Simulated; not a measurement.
## 1T-FeI2 monolayer in a perpendicular field

What dipole does a perpendicular field induce in the 1T-FeI2 monolayer? A positive field points along +c.

Main program and level: unnamed code; plane-wave DFT, PBE-D3(BJ), built-in PAW (set soft_1); PAW set soft_1.

### 1. Set-up

The cell holds 3 atoms: 2 I and 1 Fe. Cell: a = 3.708 Å, b = 3.708 Å, c = 37.371 Å, α = 90.0°, β = 90.0°, γ = 120.0°. Vacuum lies along c.

### 2. Relaxation

The starting cell is a guess, so the in-plane lattice and the atoms are relaxed first, with the slab cut off from its images along the normal.

input.yaml reads:

```yaml
crystal:
  lattice:
    - [3.707964, 0.0, 0.0]
    - [-1.853982, 3.2111910203, 0.0]
    - [0.0, 0.0, 37.3710547087]
  atoms:
    - { symbol: I, position: [0.6666666667, 0.3333333333, 0.4575733849] }
    - { symbol: Fe, position: [0.0, 0.0, 0.5], spin: 4.0 }
    - { symbol: I, position: [0.3333333333, 0.6666666667, 0.5424266151] }
  periodic: [true, true, false]
magnetization:
  spin_polarized: true
kpoints:
  mp_grid: { grid: [12, 12, 1] }
hamiltonian:
  xc: pbe
  dispersion: d3bj
  pseudopotentials: { kind: paw, paw: { folder: soft_1 } }
scf:
  occupations: { method: fermi_dirac, width: 0.05 }
  convergence: { dr2_threshold: 1.0e-09 }
relax:
  f_tol: 0.004
  max_steps: 90
  cell: {}
output:
  write_potential: true
  write_density: true
  volumetric_format: npy
```

On the command line:

```bash
$ dft run input.yaml --threads 4 --pin off --max-ram 6144MiB --backend cpu --events-out ev --progress --plain --runs-dir out
```

Numbers of over 12 decimals in the logs are rounded to 6 here.

The program printed:

```text
Warning: relax.cell: scf.convergence.dr2_threshold = 1e-9 eV is looser than the 1.72933904621e-10 eV advised for a relaxation that steers and ends on the stress (1e-10 eV for each atom of the cell: 3, times the square of relax.cell.stress_2d_tol = 0.05 N/m over 13.2 Å (the atoms' height at the walk's start and 5 Å past either face), 3.796e-2 GPa, over a crystal's default 0.05). What an SCF threshold leaves in a stress goes as its square root, and in the free energy as the threshold itself, and one threshold admits the most on a small cell: [figures from the program's tests cut] Set scf.convergence.dr2_threshold to 1.72933904621e-10 eV or tighter. [rest of the remark cut]
Engine: dft, x86_64-unknown-linux-gnu
Pseudopotentials: kind: paw
Pseudopotential: I, paw, valence charge 17, recommended cutoff 420 eV (normal), soft_1/I.paw
Pseudopotential: Fe, paw, valence charge 16, recommended cutoff 420 eV (normal), soft_1/Fe.paw
Functional definition: PBE
  parameter kappa = 0.804
  parameter beta = 0.066725
  exchange = pbe_x(kappa = kappa, mu = beta*pi^2/3)
  correlation = pbe_c(beta = beta)
Crystal: 3 atoms, lattice volume = 444.976 Å³
Basis set: ecut = 420 eV, 8741 PW (Γ), exchange–correlation on 50×50×500 points (8 copies of the dense FFT grid, shifted against one another)
Bands: 33, of which v1, the nominal top of the filled ones, is band 25 counted from 1 (24 counted from 0)
Symmetry: 12 space group operations
Space group: P-3m1 (ITA 164), of the structure as read, at distance tolerance 7.6e-5 Å
Magnetic group: BNS 164.85 (UNI 1315), of the structure as read, at distance tolerance 7.6e-5 Å
k-points: 19 of 144
Non-local potential: I, projectors of the file, l = 0: 2, l = 1: 2, l = 2: 2, l = 3: 1
Non-local potential: Fe, projectors of the file, l = 0: 3, l = 1: 2, l = 2: 3, l = 3: 1
PAW form: soft (Blöchl's): semilocal exchange-correlation on the pseudo side does not see the compensation charge
PAW one-centre angular grid: I, 590 points (default); XC on 64 Gauss nodes
PAW one-centre angular grid: Fe, 590 points (default); XC on 64 Gauss nodes
Initial density: superposition of atomic densities (neutral atoms: chi_scale 0, normalization atom)
Starting moments: Σ|m| = 4 μB on 1 of 3 sites
Initial wavefunctions: pseudopotential atomic-orbital guess
Functional: x = pbe(κ = 0.804, μ = 0.219515), c = pbe(β = 0.066725)
iter 1 solved again at ethr=7.45e-4 eV; its pass at ethr=3.10e-3 eV (dr2=3.73e-1 eV) is discarded
SCF iter   1: F=—  HF=-19506.363854 eV  |F-HF|=—  |Δ(HF+E_count)|=         —  Δρ=6.24e-3 (↑3.75e-3 ↓6.24e-3)  dr2=3.80e-1  dr2_m=4.95e-2  M=4.000 μB ∫|m|=4.011 μB  β_m=0.30  ethr=7.45e-4  ⟨swp⟩=2.6  Hψ=12640  notcnv=0  defer=3
Mixer restart at iter 1: flushing history
preconditioner: auto → LDOS  [metal: Δε(μ)=0.068 eV  Ē_g=9.699 eV  σ=0.050 eV  W_gap=0.31  n_scr=22 (ndim 8)  ℏωp=8.3 eV  f_vac=0.802  D(μ)=1.83/eV (n_scr^D=10)]
spin=Collinear: LDOS preconditioning applied to the charge; magnetization (m = ρ↑ − ρ↓) channel mixes plain (no charge-response kernel on spin).
SCF iter   2: F=—  HF=-19506.722877 eV  |F-HF|=—  |Δ(HF+E_count)|=   3.59e-1  Δρ=3.92e-3 (↑3.28e-3 ↓3.92e-3)  dr2=6.06e-2  dr2_m=3.28e-2  M=3.999 μB ∫|m|=4.014 μB  β_m=0.40  ethr=7.45e-4  ⟨swp⟩=5.2  Hψ=2714  notcnv=0  defer=28
SCF iter   3: F=—  HF=-19507.058574 eV  |F-HF|=—  |Δ(HF+E_count)|=         —  Δρ=4.75e-3 (↑4.75e-3 ↓3.65e-3)  dr2=1.84e-2  dr2_m=6.40e-2  M=3.901 μB ∫|m|=3.921 μB  β_m=0.40  ethr=1.21e-4  ⟨swp⟩=4.4  Hψ=3109  notcnv=0  defer=68
SCF iter   4: F=—  HF=-19507.137918 eV  |F-HF|=—  |Δ(HF+E_count)|=   7.93e-2  Δρ=3.55e-3 (↑3.55e-3 ↓2.50e-3)  dr2=9.12e-3  dr2_m=3.43e-2  M=3.887 μB ∫|m|=3.910 μB  β_m=0.70  ethr=3.69e-5  ⟨swp⟩=2.9  Hψ=2133  notcnv=0  defer=64
SCF iter   5: F=—  HF=-19507.186872 eV  |F-HF|=—  |Δ(HF+E_count)|=   4.90e-2  Δρ=4.96e-4 (↑4.96e-4 ↓4.93e-4)  dr2=5.02e-4  dr2_m=8.07e-4  M=3.845 μB ∫|m|=3.876 μB  β_m=0.72  ethr=1.82e-5  ⟨swp⟩=3.6  Hψ=2731  notcnv=0  defer=66
SCF iter   6: F=—  HF=-19507.187504 eV  |F-HF|=—  |Δ(HF+E_count)|=   6.31e-4  Δρ=3.23e-4 (↑2.23e-4 ↓3.23e-4)  dr2=6.71e-4  dr2_m=9.91e-5  M=3.840 μB ∫|m|=3.871 μB  β_m=0.78  ethr=1.00e-6  ⟨swp⟩=3.1  Hψ=3050  notcnv=0  defer=66
SCF iter   7: F=—  HF=-19507.187651 eV  |F-HF|=—  |Δ(HF+E_count)|=   1.47e-4  Δρ=2.20e-4 (↑7.71e-5 ↓2.20e-4)  dr2=2.17e-4  dr2_m=6.22e-5  M=3.843 μB ∫|m|=3.874 μB  β_m=0.89  ethr=1.00e-6  ⟨swp⟩=2.9  Hψ=2536  notcnv=0  defer=66
SCF iter   8: F=—  HF=-19507.187827 eV  |F-HF|=—  |Δ(HF+E_count)|=   1.76e-4  Δρ=1.32e-4 (↑5.08e-5 ↓1.32e-4)  dr2=1.24e-4  dr2_m=1.98e-5  M=3.845 μB ∫|m|=3.875 μB  β_m=0.91  ethr=4.34e-7  ⟨swp⟩=3.0  Hψ=2736  notcnv=0  defer=66
SCF iter   9: F=—  HF=-19507.187865 eV  |F-HF|=—  |Δ(HF+E_count)|=   3.81e-5  Δρ=1.01e-4 (↑1.01e-4 ↓7.95e-5)  dr2=7.83e-5  dr2_m=1.31e-5  M=3.845 μB ∫|m|=3.875 μB  β_m=0.79  ethr=2.48e-7  ⟨swp⟩=3.0  Hψ=2576  notcnv=0  defer=66
SCF iter  10: F=—  HF=-19507.187904 eV  |F-HF|=—  |Δ(HF+E_count)|=   3.82e-5  Δρ=3.43e-5 (↑1.11e-5 ↓3.43e-5)  dr2=5.93e-6  dr2_m=1.20e-6  M=3.843 μB ∫|m|=3.873 μB  β_m=0.69  ethr=1.57e-7  ⟨swp⟩=3.0  Hψ=2578  notcnv=0  defer=66
SCF iter  11: F=—  HF=-19507.187904 eV  |F-HF|=—  |Δ(HF+E_count)|=   4.37e-7  Δρ=7.43e-6 (↑3.48e-6 ↓7.43e-6)  dr2=1.34e-7  dr2_m=9.43e-8  M=3.843 μB ∫|m|=3.874 μB  β_m=0.84  ethr=1.19e-8  ⟨swp⟩=3.4  Hψ=2612  notcnv=0  defer=66
SCF iter  12: F=—  HF=-19507.187904 eV  |F-HF|=—  |Δ(HF+E_count)|=   3.12e-7  Δρ=1.61e-6 (↑9.53e-7 ↓1.61e-6)  dr2=8.75e-9  dr2_m=3.98e-9  M=3.843 μB ∫|m|=3.874 μB  β_m=0.92  ethr=2.68e-10  ⟨swp⟩=3.3  Hψ=2629  notcnv=0  defer=66
SCF iter  13: F=—  HF=-19507.187904 eV  |F-HF|=—  |Δ(HF+E_count)|=   1.32e-8  Δρ=4.03e-7 (↑4.03e-7 ↓3.77e-7)  dr2=2.31e-9  dr2_m=1.29e-10  M=3.843 μB ∫|m|=3.874 μB  β_m=0.81  ethr=1.75e-11  ⟨swp⟩=3.7  Hψ=2788  notcnv=0  defer=66
SCF iter  14: F=-19507.187904 eV  HF=-19507.187904 eV  |F-HF|=2.04e-10  |Δ(HF+E_count)|=   2.46e-9  Δρ=1.17e-7 (↑7.02e-8 ↓1.17e-7)  dr2=1.35e-10  dr2_m=7.91e-12  M=3.843 μB ∫|m|=3.874 μB  ethr=2.00e-12  ⟨swp⟩=9.3  Hψ=8991  notcnv=0
SCF 1 converged in 14 iterations: F = -19507.187904 eV  dr2 = 1.35e-10
  greatest PAW one-centre occupation: 1.002 electrons in one spin orbital (limit 2), on the Fe atom at site 1 (counted from 0), in its partial waves of l = 1
relax step   1: F+E_penalty+E_count = -19507.18790441 eV  Δ(F+E_penalty+E_count) = +0.000e0 eV  max|allowed force component| = 9.848e-1 eV/Å  Δτ_max = 0.0000 Å  P = +5.552 N/m  Ω = 444.976 Å³  fix = [c, alpha, beta]  reactions: c +0.000 N/m  (14 SCF iters, accepted)
Crystal: 3 atoms, lattice volume = 462.432 Å³
[...]
spin=Collinear: LDOS preconditioning applied to the charge; magnetization (m = ρ↑ − ρ↓) channel mixes plain (no charge-response kernel on spin).
SCF iter   2: F=—  HF=-19507.605657 eV  |F-HF|=—  |Δ(HF+E_count)|=   1.40e-2  Δρ=6.42e-5 (↑6.42e-5 ↓5.62e-5)  dr2=2.81e-6  dr2_m=7.29e-7  M=4.000 μB ∫|m|=4.024 μB  β_m=0.61  ethr=3.56e-8  ⟨swp⟩=4.1  Hψ=3073  notcnv=0  defer=2
SCF iter   3: F=—  HF=-19507.608701 eV  |F-HF|=—  |Δ(HF+E_count)|=   3.04e-3  Δρ=1.15e-5 (↑1.15e-5 ↓9.77e-6)  dr2=4.81e-7  dr2_m=8.09e-8  M=4.000 μB ∫|m|=4.024 μB  β_m=0.65  ethr=5.63e-9  ⟨swp⟩=3.6  Hψ=2748  notcnv=0  defer=8
SCF iter   4: F=—  HF=-19507.608861 eV  |F-HF|=—  |Δ(HF+E_count)|=   1.60e-4  Δρ=3.01e-6 (↑2.42e-6 ↓3.01e-6)  dr2=1.74e-7  dr2_m=1.27e-8  M=4.000 μB ∫|m|=4.024 μB  β_m=0.60  ethr=9.62e-10  ⟨swp⟩=3.9  Hψ=3125  notcnv=0  defer=13
SCF iter   5: F=—  HF=-19507.608863 eV  |F-HF|=—  |Δ(HF+E_count)|=   2.07e-6  Δρ=1.78e-6 (↑1.78e-6 ↓1.33e-6)  dr2=7.83e-9  dr2_m=7.67e-9  M=4.000 μB ∫|m|=4.024 μB  β_m=0.73  ethr=3.49e-10  ⟨swp⟩=2.8  Hψ=2262  notcnv=0  defer=16
SCF iter   6: F=—  HF=-19507.608816 eV  |F-HF|=—  |Δ(HF+E_count)|=   4.71e-5  Δρ=5.54e-7 (↑5.03e-7 ↓5.54e-7)  dr2=5.02e-9  dr2_m=8.10e-10  M=4.000 μB ∫|m|=4.024 μB  β_m=0.86  ethr=1.57e-11  ⟨swp⟩=4.7  Hψ=3368  notcnv=0  defer=24
SCF iter   7: F=—  HF=-19507.608816 eV  |F-HF|=—  |Δ(HF+E_count)|=   1.65e-7  Δρ=2.27e-7 (↑1.22e-7 ↓2.27e-7)  dr2=3.82e-10  dr2_m=3.29e-11  M=4.000 μB ∫|m|=4.024 μB  β_m=0.86  ethr=1.00e-11  ⟨swp⟩=2.7  Hψ=1811  notcnv=0  defer=24
iter 8 met the thresholds in force, and the SCF goes on: an eigenvalue changes by 3.82 meV, over its tolerance of 0.05 meV (output.eigenvalues, Limitations)
SCF iter   8: F=-19507.608816 eV  HF=-19507.608816 eV  |F-HF|=2.19e-9  |Δ(HF+E_count)|=   7.50e-9  Δρ=1.07e-7 (↑6.50e-8 ↓1.07e-7)  dr2=1.13e-10  dr2_m=1.09e-11  M=4.000 μB ∫|m|=4.024 μB  β_m=0.79  ethr=1.00e-12  ⟨swp⟩=20.1  Hψ=10410  notcnv=0
iter 9 met the thresholds in force, and the SCF goes on: an eigenvalue changes by 1.79 meV, over its tolerance of 0.05 meV (output.eigenvalues, Limitations)
SCF iter   9: F=-19507.608816 eV  HF=-19507.608816 eV  |F-HF|=4.07e-10  |Δ(HF+E_count)|=   1.79e-9  Δρ=4.06e-8 (↑2.54e-8 ↓4.06e-8)  dr2=9.55e-12  dr2_m=2.79e-12  M=4.000 μB ∫|m|=4.024 μB  β_m=1.00  ethr=1.00e-12  ⟨swp⟩=8.8  Hψ=7073  notcnv=0
Mixer restart at iter 9: flushing history
SCF iter  10: F=-19507.608816 eV  HF=-19507.608816 eV  |F-HF|=8.00e-11  |Δ(HF+E_count)|=  6.33e-10  Δρ=5.07e-8 (↑3.28e-8 ↓5.07e-8)  dr2=2.96e-11  dr2_m=8.39e-13  M=4.000 μB ∫|m|=4.024 μB  ethr=1.00e-12  ⟨swp⟩=7.8  Hψ=6504  notcnv=0
WARN: dispersion: an atom stands within reach of a switch of its C6 between two reference coordination numbers of its element: through that C6 alone, e_disp changes by 0.025 eV or more while the distances to its neighbours run over a stretch of 0.05 Å that contains this geometry (sites counted from 0 in the run's list of atoms or, in a supercell that it derives, in that cell's: here a list of 3) — site 1 (Fe): coordination number 5.313 (about 5.09 to 5.54 with every neighbour 0.05 Å farther or nearer), switch near 5.393 between the references 1.648 (weight 0.99) and 9.138 (weight 0.01), e_disp changing by some 0.12 eV. [rest of the remark cut]
SCF 14 converged in 10 iterations: F = -19507.608816 eV  dr2 = 2.96e-11
relax step  14: F+E_penalty+E_count = -19507.60881570 eV  Δ(F+E_penalty+E_count) = -2.753e-3 eV  max|allowed force component| = 1.739e-3 eV/Å  Δτ_max = 0.0000 Å  P = +0.045 N/m  Ω = 507.498 Å³  fix = [c, alpha, beta]  reactions: c +0.000 N/m  stress off target by 4.53e-2 N/m on what of the cell is left free  SCF on the basis re-selected at this cell (its energy is not comparable with the rows above)  (10 SCF iters)
basis re-selected at this cell: Δ(F+E_penalty+E_count) = -2.753e-3 eV, ΔP = +0.022 N/m vs the last step (what re-selecting the basis moved, of the pressure what is left beyond the Pulay correction that the steps carried, after the strain that the cell walked since its last selection, with what the two solves' SCF thresholds leave and, on support functions, any second-order correction that the steps lacked; it is no measure of the basis error at this ecutwfc). The dense FFT grid was sized anew with the basis: this SCF ran on 27×27×250 points, the steps before it on 25×25×250, so part of this shift can come from that change (see relax.cell in the input reference). [rest of the remark cut]
WARN: The output density's exchange-correlation potential varies sharply where the density is thin. Do not read a vacuum level from v_tot or v_xc, or from such a field of the output density. On a cell that repeats whose density bears no net charge and no dipole along the vacuum's axis use v_es (v_loc + v_h of the components); under efield.dipole_correction with no amplitude use v_es + v_field, which holds any externa [...]
SCF converged after 10 iterations
an eigenvalue changed by more than its tolerance at an iteration that met the thresholds in force, so the SCF went on 2 times, its first undamped step at iteration 9: the last check found none over its tolerance
Magnetization: 3.9999 μB (26.9999 up, 23.0001 down)
Absolute magnetization: 4.0247 μB (∫|ρ↑−ρ↓|, with the PAW one-centre terms)
Spin contamination: 0.0193 ħ² per cell (⟨S²⟩ above its minimum at these occupations)
Per-site moments (μB) at R_I (Å): [(0.162185, 1.158661), (3.428509, 1.158661), (0.162185, 1.158661)]
Free energy (F): -19507.608816 eV
Harris-Foulkes:  -19507.608816 eV  (|F-HF|=8.00e-11)
Internal energy: -19507.585210 eV  (E = F + TS)
E sigma→0 (E₀):  -19507.597013 eV
Entropy (-TS):   -0.023606 eV (-7.869 meV/atom)
Fermi energy:    -4.882650 eV
--- Per-component energies (eV) ---
  E_band       = -1746.564525
  E_kinetic    = 641.396380
  E_local      = -135117.677594  (includes V_loc(G=0)·N_el)
  E_nonlocal   = 528.173879
  E_hartree    = 66773.763310
  E_xc         = -322.953092
  E_vxc        = -359.453050  (∫ρ·V_xc dr)
  E_paw        = -10952.638683  (= ΣΔE_a)
  E_vpaw       = -986.524762  (= ΣTr[D̂ρ^β])
  E_aug_tail   = -0.006004  (compensation charges beyond the density's cutoff)
  E_ewald      = 58943.174212
  E_disp       = -0.817618  (pairwise vdW)
  E_smearing   = -0.023606  (= −TS)
  E_closure    = -0.000000  (closes the sum)
  Σ components = -19507.608816   (vs F -19507.608816, Δ=0.00e0)
--- Forces (eV/Å), atoms counted from 1 ---
  atom   1  I     -0.00000000    -0.00000000    -0.00173906
  atom   2  Fe     0.00000000     0.00000000     0.00000000
  atom   3  I      0.00000000     0.00000000     0.00173906
  max |Σ_I F_I| component: 9.25e-18 eV/Å
--- 2D stress c σ (N/m, compression-positive) ---
        0.045250       0.000000       0.000000
        0.000000       0.045250      -0.000000
        0.000000      -0.000000       0.000000
  P = ½ c Tr σ = 0.0453 N/m
--- Band table (eV; the first three rows and the last of 38) ---
  k-point 0 ↑: bands = [... 21 lower, -7.8616, -7.1405, -6.0687, -6.0687, -5.2044, -5.2044, -1.7359, -0.8290, ... 4 higher]
  k-point 1 ↑: bands = [... 21 lower, -7.8737, -7.0622, -6.3639, -6.1381, -5.4994, -5.2448, -1.4808, -0.4801, ... 4 higher]
  k-point 2 ↑: bands = [... 21 lower, -7.8891, -6.9519, -6.8818, -6.3416, -6.0583, -5.3271, -1.0389, -0.4884, ... 4 higher]
  k-point 18 ↓: bands = [... 21 lower, -7.4736, -4.7242, -4.7242, -4.5536, -3.7376, -3.7376, -0.9464, 0.8143, ... 4 higher]
  the weakly bound empty levels are not read free of the cell's end (no_gap_told)
--- Relaxed structure (13 steps of the walk, 9 accepted, 1 SCFs on fresh bases) ---
  F+E_penalty+E_count = -19507.60881570 eV   max|allowed force component| = 1.739e-3 eV/Å   (the final SCF, on the basis selected at the relaxed cell)
  cell:  # Å, volume = 507.4979 Å³
    - [3.959899, 0, 0]
    - [-1.979950, 3.429373, 0]
    - [0, 0, 37.3710547087]
  atoms:
    - { symbol: I, position: [0.666667, 0.333333, 0.456335] }
    - { symbol: Fe, position: [0, 0, 0.5] }
    - { symbol: I, position: [0.333333, 0.666667, 0.543665] }
```

Wall time 3.9 min (4 threads of Intel Xeon Platinum 8175M at 2.50GHz (Skylake/Cascade Lake), shared host); peak memory 1.2 GiB.

Relaxation path:

```csv
step,energy less that of the first step (eV),largest force component (eV/Å),volume (Å³)
1,0.0000,0.9848,444.98
2,-0.2931,0.2486,462.43
3,-0.3899,0.3929,493.36
4,-0.3328,2.2243,514.30
5,-0.4115,0.2169,509.00
6,-0.4139,0.1542,511.63
7,-0.4135,0.4517,504.22
8,-0.4164,0.0896,511.33
9,-0.4163,0.2446,506.82
10,-0.4177,0.0577,509.12
11,-0.4180,0.0550,506.91
12,-0.4179,0.0552,507.45
13,-0.4182,0.0025,507.50
14*,-0.4209,0.0017,507.50
```

Relaxation steps marked * repeat the geometry before them on a plane-wave basis chosen anew for their cell, so energy and pressure can jump there. Relaxation steps 4, 7, 9, 12 were tried and not accepted.

Forces are held to the 12 operations that the run works with; a distortion that breaks them can't arise in this run.

```csv
cell as run,before,after,change
a (Å),3.708,3.960,+6.8 %
b (Å),3.708,3.960,+6.8 %
```

The atoms that moved most (Å, along periodic axes as changes of fractional coordinates times the final cell, across vacuum about the mean position):

```csv
atom,dx,dy,dz,length
I1,0.000,0.000,-0.046,0.046
I3,0.000,0.000,0.046,0.046
```

The relaxed structure:

```xyz
3
Lattice="3.9599 0.0000 0.0000 -1.9799 3.4294 0.0000 0.0000 0.0000 37.3711" Properties=species:S:1:pos:R:3
I     1.9799    1.1431   17.0537
Fe    0.0000    0.0000   18.6855
I     0.0000    2.2862   20.3174
```

This step gave:

* energy at zero smearing: -19507.5970 eV
* total moment: 4.000 μB
* site moments: 0.1622, 3.429, 0.1622 μB

Site moment by atom:

```csv
atom,site moment (μB)
I1,0.16
Fe2,3.43
I3,0.16
```

The lattice constant a goes from 3.708 to 3.960 Å.

(Continued in part 2 of 2.)

[Logs are printed without paths, hosts, clocks, repeated set-up lines and the standing remarks that a program may print on its own settings, such as how far it seeks lower states.]

[Hosts, paths, dates, database ids (printed as entryN), source tags and the programs' standing remarks are cut or masked in the printed files.]

[Maps of the electrostatic potential energy from the program leave out the sawtooth potential of an applied field or a dipole correction, so their vacuum need not be flat; planar profiles and work functions include it.]
